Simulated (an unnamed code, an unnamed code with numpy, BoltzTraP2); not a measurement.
## Cd2SeS (invented, CuAu-ordered zincblende type): hole mobility, acoustic against temperature, fitted and tested on a withheld row

System: Cd2SeS (invented, CuAu-ordered zincblende type), 1 S, 1 Se and 2 Cd in the cell, space group P-4m2. Cell as run: a = 4.287, b = 4.287, c = 6.056 Å, angles 90.0, 90.0, 90.0°, 4 atoms. From the study “What limits the mobility in Cd2SeS (invented, CuAu-ordered zincblende type)”.

Method: DFT PBE, scalar-relativistic, plane waves, PAW (unnamed code). Settings shared by all rows: cutoff 420 eV. The relaxation-time mobilities include in-scattering, computed again from the inputs after a first pass without it. The continuum model cannot tell whether a carrier traps itself on a few atoms, as holes do in many halides and oxides. Two models stand side by side: the polaron model dresses the carrier and counts polar modes alone, while the relaxation-time model keeps the bare mass and adds acoustic and impurity scattering, so their mobilities need not agree. Hellwarth's formula also reads low where kT is well under the phonon energy, by about 3kT/2ħω. These are closed-form models on parabolic, isotropic bands, good for trends.

Models at n = N_ionised = 1e16 cm^-3; no intervalley or optical deformation scattering.

Computed values, one withheld:

| temperature (K) | hole mobility, acoustic (cm²/Vs) |
| --- | --- |
| 100 | 4590 |
| 150 | 2500 |
| 200 | ? |
| 300 | 884 |
| 400 | 574 |
| 500 | 411 |
| 700 | 248 |

Q: Choose a law, fit it, and give the withheld hole mobility, acoustic (temperature = 200 K).

**Law.** Phonon-limited mobilities often follow a power of the temperature over a limited range, a straight line of ln μ against ln T. Only rows from 200 K up are used. In symbols, ln μ = c0 + c1 ln T, with hole mobility, acoustic in cm²/Vs.

**Fit.** Least squares on 4 rows: the means are 6.11525 for ln T and 6.16728 for ln μ; the sums about the means are Sxx = 0.384441 and Sxy = -0.576653. So c1 = Sxy/Sxx = -1.5 and c0 = 6.16728 − c1 × 6.11525 = 15.34.

| temperature (K) | ln T | ln μ | computed | fit | computed − fit |
| --- | --- | --- | --- | --- | --- |
| 300 | 5.7038 | 6.7845 | 884 | 883.9 | 0.1 |
| 400 | 5.9915 | 6.3526 | 574 | 574.1 | -0.1 |
| 500 | 6.2146 | 6.0186 | 411 | 410.8 | 0.2 |
| 700 | 6.5511 | 5.5134 | 248 | 248.0 | 0.0 |

The exponent is c1 = -1.5, so μ goes as T^-1.5 over this range. This recovers the T^(−3/2) law that the deformation-potential formula has built in.

**Prediction.** At temperature = 200 K, ln T = 5.2983, the fit gives ln μ = 7.3925, so the law predicts 1623.8 cm²/Vs. The computed value is 1620 cm²/Vs, 3.8 below the prediction (0.2 % of it). The row lies beyond the fitted rows, so this is an extrapolation.

Wall times in the study that this comes from, which may hold more runs than are used here (PBE, Cd2SeS, 4 atoms), all on 2 threads of Intel Xeon Platinum 8259CL at 2.50GHz (Skylake/Cascade Lake), shared host:

| program | run | k-mesh | cutoff | dense mesh | runs | wall time |
| --- | --- | --- | --- | --- | --- | --- |
| unnamed code | SCF | 4×4×4 | 420 eV | – | 1 | 4.6 s |
| unnamed code | cell relaxation | 6×6×4 | 420 eV | – | 1 | 33 s |
| unnamed code | cell relaxation | 6×6×6 | 420 eV | – | 2 | 33 to 43 s each |
| unnamed code | SCF, dense-mesh levels and bands, from a saved state | 6×6×6 | 420 eV | 14×14×10 | 1 | 53 s |
| unnamed code | SCF and states at listed k-points, from a saved state | 6×6×6 | 420 eV | – | 1 | 36 s |
| BoltzTraP2 | BoltzTraP2 interpolation and integration | – | – | 14×14×10 | 1 | 9.3 s |
| unnamed code | relaxation of atoms and states at listed k-points | 6×6×4 | 420 eV | – | 6 | 16 to 46 s each |
| unnamed code | SCF | 6×6×4 | 420 eV | – | 1 | 12 s |
| unnamed code | DFPT phonons | 6×6×6 | 420 eV | – | 1 | 6.7 min |

[Hosts, paths, dates, database ids (printed as entryN), source tags and the programs' standing remarks are cut or masked in the printed files.]
